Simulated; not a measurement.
# Os(0001) / 4.5 Å / 3 layers Pt(111) / 5.5 Å / Os(0001): current against voltage, part 2 of 2

Aim: the current through Os(0001) / 4.5 Å / 3 layers Pt(111) / 5.5 Å / Os(0001) against voltage, with the density solved under bias.

unnamed code; plane-wave DFT, PBE, PAW files; density and current solved under bias between two reservoirs (Landauer), atoms on ideal sites; PAW set soft_1.

So far. Step 2 (With a voltage probe of 100 meV): The biased cycles converged, and the potential of a lead differs from one period to the next by at most 70 meV, more than the few hundredths of an eV wanted.

### Step 3. Coherent transport alone

The probe is taken away, which leaves coherent transport: elastic scattering and the film's resonances stay, the loss of phase and energy in the film goes, and states bound in the film are filled by rule, by the side they lie on.

Input file input.yaml:

```yaml
crystal:
  lattice:
    - [2.7341, 0.0, 0.0]
    - [-1.36705, 2.3678000565, 0.0]
    - [0.0, 0.0, 76.1754232213]
  atoms:
    - { symbol: Os, position: [0.3333333333, 0.6666666667, 0.0918931554] }
    - { symbol: Os, position: [0.6666666667, 0.3333333333, 0.1202467884] }
    - { symbol: Os, position: [0.3333333333, 0.6666666667, 0.1486004215] }
    - { symbol: Os, position: [0.6666666667, 0.3333333333, 0.1769540546] }
    - { symbol: Os, position: [0.3333333333, 0.6666666667, 0.2053076877] }
    - { symbol: Os, position: [0.6666666667, 0.3333333333, 0.2336613208] }
    - { symbol: Os, position: [0.3333333333, 0.6666666667, 0.2620149539] }
    - { symbol: Os, position: [0.6666666667, 0.3333333333, 0.2903685869] }
    - { symbol: Os, position: [0.3333333333, 0.6666666667, 0.31872222] }
    - { symbol: Os, position: [0.6666666667, 0.3333333333, 0.3470758531] }
    - { symbol: Os, position: [0.3333333333, 0.6666666667, 0.3754294862] }
    - { symbol: Os, position: [0.6666666667, 0.3333333333, 0.4037831193] }
    - { symbol: Pt, position: [0.0, 0.0, 0.4628572906] }
    - { symbol: Pt, position: [0.3333333333, 0.6666666667, 0.4934362032] }
    - { symbol: Pt, position: [0.6666666667, 0.3333333333, 0.5240151158] }
    - { symbol: Os, position: [0.6666666667, 0.3333333333, 0.5962168807] }
    - { symbol: Os, position: [0.3333333333, 0.6666666667, 0.6245705138] }
    - { symbol: Os, position: [0.6666666667, 0.3333333333, 0.6529241469] }
    - { symbol: Os, position: [0.3333333333, 0.6666666667, 0.68127778] }
    - { symbol: Os, position: [0.6666666667, 0.3333333333, 0.7096314131] }
    - { symbol: Os, position: [0.3333333333, 0.6666666667, 0.7379850461] }
    - { symbol: Os, position: [0.6666666667, 0.3333333333, 0.7663386792] }
    - { symbol: Os, position: [0.3333333333, 0.6666666667, 0.7946923123] }
    - { symbol: Os, position: [0.6666666667, 0.3333333333, 0.8230459454] }
    - { symbol: Os, position: [0.3333333333, 0.6666666667, 0.8513995785] }
    - { symbol: Os, position: [0.6666666667, 0.3333333333, 0.8797532116] }
    - { symbol: Os, position: [0.3333333333, 0.6666666667, 0.9081068446] }
kpoints:
  mp_grid: { grid: [8, 8, 1] }
hamiltonian:
  xc: pbe
  pseudopotentials: { kind: paw, paw: { folder: soft_1 } }
scf:
  occupations: { method: fermi_dirac, width: 0.1 }
  max_iter: 80
output:
  current_voltage:
    leads: [[5, 7], [20, 22]]
    bias: [0.5]
    kmesh: [16, 16]
    de: 0.036
    electrode_ends: [11, 15]
  write_potential: true
  write_density: true
  volumetric_format: npy
```

The run is started by

```sh
$ dft run input.yaml --threads 4 --pin off --max-ram 15360MiB --backend cpu --events-out ev --progress --plain --runs-dir out
```

Numbers of over 12 decimals in the logs are rounded to 6 here.

What it wrote:

```text
[...]
Crystal: 27 atoms, lattice volume = 493.145 Å³
Basis set: ecut = 420 eV, 9681 PW (Γ)
Bands: 263, of which v1, the nominal top of the filled ones, is band 219 counted from 1 (218 counted from 0)
Symmetry: 6 space group operations
[...]
k-points: 10 of 64 (time reversal used)
[...]
SCF iter   1: F=—  HF=-310844.438166 eV  |F-HF|=—  |Δ(HF+E_count)|=         —  Δρ=1.04e-1  dr2=4.70e3  ethr=3.10e-3  ⟨swp⟩=6.9  Hψ=10160  notcnv=0  defer=15
[...]
SCF iter  13: F=-310830.700702 eV  HF=-310830.700702 eV  |F-HF|=1.51e-9  |Δ(HF+E_count)|=   9.31e-9  Δρ=1.29e-6  dr2=1.61e-8  ethr=2.28e-11  ⟨swp⟩=9.9  Hψ=8029  notcnv=0
SCF 1 converged in 13 iterations: F = -310830.700702 eV  dr2 = 1.61e-8
[...]
bias +0 V, iteration  1: dr2 2.45e-1 eV, mean Fermi level 18.6048 eV
bias +0 V, iteration  2: dr2 1.70e-2 eV, mean Fermi level 18.6061 eV
bias +0 V, iteration  3: dr2 1.26e-3 eV, mean Fermi level 18.6072 eV
bias +0 V, iteration  4: dr2 7.90e-5 eV, mean Fermi level 18.6074 eV
bias +0 V, iteration  5: dr2 3.33e-6 eV, mean Fermi level 18.6075 eV
bias +0 V, iteration  6: dr2 8.38e-7 eV, mean Fermi level 18.6075 eV
bias +0 V, iteration  7: dr2 1.60e-7 eV, mean Fermi level 18.6075 eV
bias +0 V, iteration  8: dr2 1.24e-8 eV, mean Fermi level 18.6076 eV
bias +0.5 V, iteration  1: dr2 6.10e2 eV, mean Fermi level 18.5664 eV
bias +0.5 V, iteration  2: dr2 6.80e1 eV, mean Fermi level 18.5716 eV
bias +0.5 V, iteration  3: dr2 5.34e-1 eV, mean Fermi level 18.5826 eV
bias +0.5 V, iteration  4: dr2 4.42e-2 eV, mean Fermi level 18.5841 eV
bias +0.5 V, iteration  5: dr2 3.72e-3 eV, mean Fermi level 18.5834 eV
bias +0.5 V, iteration  6: dr2 2.20e-4 eV, mean Fermi level 18.5830 eV
bias +0.5 V, iteration  7: dr2 1.05e-4 eV, mean Fermi level 18.5831 eV
bias +0.5 V, iteration  8: dr2 2.63e-5 eV, mean Fermi level 18.5832 eV
bias +0.5 V, iteration  9: dr2 3.03e-6 eV, mean Fermi level 18.5832 eV
bias +0.5 V, iteration 10: dr2 8.64e-7 eV, mean Fermi level 18.5832 eV
bias +0.5 V, iteration 11: dr2 1.86e-8 eV, mean Fermi level 18.5832 eV
transmission: 183 of 1830 steps passed
transmission: 366 of 1830 steps passed
[...]
transmission: 1830 of 1830 steps passed
[...]
SCF converged after 13 iterations
Free energy (F): -310830.700702 eV
[...]
Internal energy: -310829.983889 eV  (E = F + TS)
E sigma→0 (E₀):  -310830.342296 eV
Entropy (-TS):   -0.716812 eV (-26.549 meV/atom)
Fermi energy:    18.598939 eV
[...]
--- Band table (eV; the first three rows and the last of 10) ---
  k-point 0: bands = [... 215 lower, 17.2771, 17.2771, 17.5366, 17.5366, 17.5374, 17.5374, 17.5585, 17.9574, ... 40 higher]
  k-point 1: bands = [... 215 lower, 17.0828, 17.0840, 17.0924, 17.2072, 17.2324, 17.2405, 17.2739, 17.4008, ... 40 higher]
  k-point 2: bands = [... 215 lower, 17.8096, 17.8100, 17.8129, 17.8833, 17.9029, 17.9580, 18.0088, 18.1609, ... 40 higher]
  k-point 9: bands = [... 215 lower, 19.5661, 19.5695, 19.5876, 19.5904, 19.9599, 19.9600, 20.0088, 20.0090, ... 40 higher]
--- Current–voltage curve ---
[...]
electrodes : end at 30.76 and 45.42 Å
  density    : 291 bands, filled at a thermal energy of 1.000e-1 eV; current at 300 K
[...]
At 0 V the conductance is 4.4921e-7 S, 6.9389e12 S/m².
  At 0.5 V, more electrons lie in bound states, which couple to no lead and are filled by their side, than have moved since 0 V: before a thin film that holds them the field can be low. See output.current_voltage.electrode_ends.
```

Elapsed: 4.4 min, on 4 threads of AMD EPYC 9R14 (Zen 4), shared host; peak memory 3.5 GiB.

Numbers from this step:

```
conductance at 0 V                        : 6.94e12 S/m²
conductance at 0 V per cell               : 0.005798 G₀
current at 0.5 V                          : 3.19e-7 A
voltage drop at 0.5 V                     : 0.4906 V
I/V at the lowest positive bias, per cell : 0.008229 G₀
```

Cell area 6.474 Å². The current through one cell, I by bias:

```csv
bias (V),"current through one cell, I (nA)"
0.000,0
0.500,319
```

Curves for up to five of the biases; the window between the two Fermi levels is ±V/2. Transmission per spin, zone mean against energy, zero at the mean Fermi level; read off at these points:

```csv
energy (eV),0 V,0.5 V
-0.540,-,0.0174
-0.504,-,0.0186
-0.468,-,0.0257
-0.432,-,0.0275
-0.396,-,0.0155
-0.360,-,0.0444
-0.324,-,0.0371
-0.288,0.0122,0.0207
-0.252,0.0361,0.00979
-0.216,0.0354,0.0163
-0.180,0.0191,0.00839
-0.144,0.0147,0.0121
-0.108,0.0176,0.0197
-0.072,0.0132,0.00646
-0.036,0.00574,0.00339
0.000,0.00598,0.00357
0.036,0.00236,0.00359
0.072,0.00272,0.0160
0.108,0.00355,0.00502
0.144,0.00545,0.00302
0.180,0.0119,0.00150
0.216,0.0129,0.00142
0.252,0.00730,0.00156
0.288,0.0111,0.00190
0.324,-,0.00268
0.360,-,0.00457
0.396,-,0.00764
0.432,-,0.00612
0.468,-,0.00392
0.504,-,0.00400
0.540,-,0.00398
```

Open channels of the leads at 0 V, zone mean against energy, zero at the Fermi level:

```csv
energy (eV),channels left,channels right
-0.288,1.31,1.31
-0.252,1.34,1.34
-0.216,1.34,1.34
-0.180,1.24,1.24
-0.144,1.24,1.24
-0.108,1.24,1.24
-0.072,1.20,1.20
-0.036,1.20,1.20
0.000,1.20,1.20
0.036,1.19,1.19
0.072,1.21,1.21
0.108,1.21,1.21
0.144,1.17,1.17
0.180,1.17,1.17
0.216,1.12,1.12
0.252,1.12,1.12
0.288,1.14,1.14
```

The Hartree potential energy less that at 0 V, planar mean, 0.5 V by z:

```csv
z (Å),"Hartree potential energy less that at 0 V, planar mean, 0.5 V (eV)"
0.0,-0.0260
2.5,0.0946
5.0,0.207
7.5,0.226
10.0,0.226
12.5,0.225
15.0,0.225
17.5,0.224
20.0,0.222
22.5,0.221
25.0,0.220
27.5,0.219
30.0,0.220
32.5,0.198
35.0,0.201
37.5,0.218
40.0,0.202
42.5,-0.0371
45.0,-0.263
47.5,-0.265
50.0,-0.268
52.5,-0.270
55.0,-0.269
57.5,-0.271
60.0,-0.273
62.5,-0.274
65.0,-0.275
67.5,-0.276
70.0,-0.275
72.5,-0.201
75.0,-0.0826
```

The conductance at 0 V is 6.9e12 S/m², 40 % under the 1.2e13 S/m² of the last finished run.

### Step 4. What came out

```json
{
 "conductance at 0 V, with the probe": "1.2e13 S/m²",
 "current density at 0.5 V, with the probe": "6.68e12 A/m²",
 "voltage drop at 0.5 V, with the probe": "0.488 V"
}
```

What this shows: With the voltage probe the junction passes 6.7e12 A/m² at 0.5 V and has a conductance of 1.2e13 S/m² at 0 V. With 0.0097 G0 per surface cell the junction is in the tunnelling regime. 97.6 % of the bias falls between the cuts in the two leads at 0.5 V, the rest at the reservoirs. The leads' potential fails to repeat by up to 70 meV, more than the few hundredths of an eV wanted. On every other k-point the current with the probe differs by up to 33 % (at 0.5 V), so the mesh isn't converged. On every other k-point the current without the probe differs by up to 35 % (at 0.5 V), so the mesh isn't converged. With the voltage probe the current at 0.5 V is 1.36 times that of coherent transport alone; a probe lets electrons enter the film and leave at another wavevector and energy, and it also changes the film's filling under bias. Spin-orbit coupling is left out, which matters for Os and Pt. Pt(111) is compressed by 1.4 % in plane to fit Os(0001), at its own atomic volume.

[Logs are printed without paths, hosts, clocks, repeated set-up lines and the standing remarks that a program may print on its own settings, such as how far it seeks lower states.]

[Hosts, paths, dates, database ids (printed as entryN), source tags and the programs' standing remarks are cut or masked in the printed files.]
